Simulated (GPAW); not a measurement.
# Calculated records

## The basis that the transmission of a carbon nanotube (4, 4); one C replaced by B needs

The cell holds 192 atoms: 191 C and 1 B. Cell: a = 13.424 Å, b = 13.424 Å, c = 29.514 Å, α = 90.0°, β = 90.0°, γ = 90.0°. Regions: left lead, 80 atoms (80 C); channel, 32 atoms (31 C and 1 B); right lead, 80 atoms (80 C). Vacuum lies along a and b. The structure is stacked along c, and the current runs across the ab planes.

| Quantity | Value |
| --- | --- |
| method | GPAW LCAO, PAW setups; Landauer transmission from Green's functions with principal layers (ASE), zero bias (and 1 further level or step) |
| program | GPAW 26.7.0 |
| settings of one run | szp(dzp) basis, PBE, grid spacing 0.2 Å, smearing width 0.1 eV, energies (-2, 2, 0.05) eV, broadening 0.0001 eV, 1×1×3 SCF mesh, 15 k-points along the leads, period 7.37854 Å, temperature 300 K, bias (0.1, 0.2, 0.5, 1, 1.5, 2) V, repeats 2 |
| cost | 4 runs, 2 h in all on 1 thread of Arm Neoverse V1, shared host (the runs of this entry) |
| notes | The geometry was built from estimated bond lengths and not relaxed, so the numbers describe this model structure. The run had no spin polarisation, so a magnetic state, which chains and small molecules with open shells often have, wasn’t tested. The currents use the zero-bias T(E) throughout, which holds only while the bias is small against the distance to the nearest feature. |
| conductance | 1.93 G₀ |
| transmission at the Fermi level, mean of the spins | 1.94 |
| thermopower | about 0 (under 1.5 μV/K) |

In the szp basis the junction conducts 1.93 G₀ at 300 K, with T = 1.94 a spin at the Fermi level; the sz basis reaches that conductance within 10 %. At the Fermi level two eigenchannels carry the current (1.00 and 0.94).

[Hosts, paths, dates, database ids (printed as entryN), source tags and the programs' standing remarks are cut or masked in the printed files.]
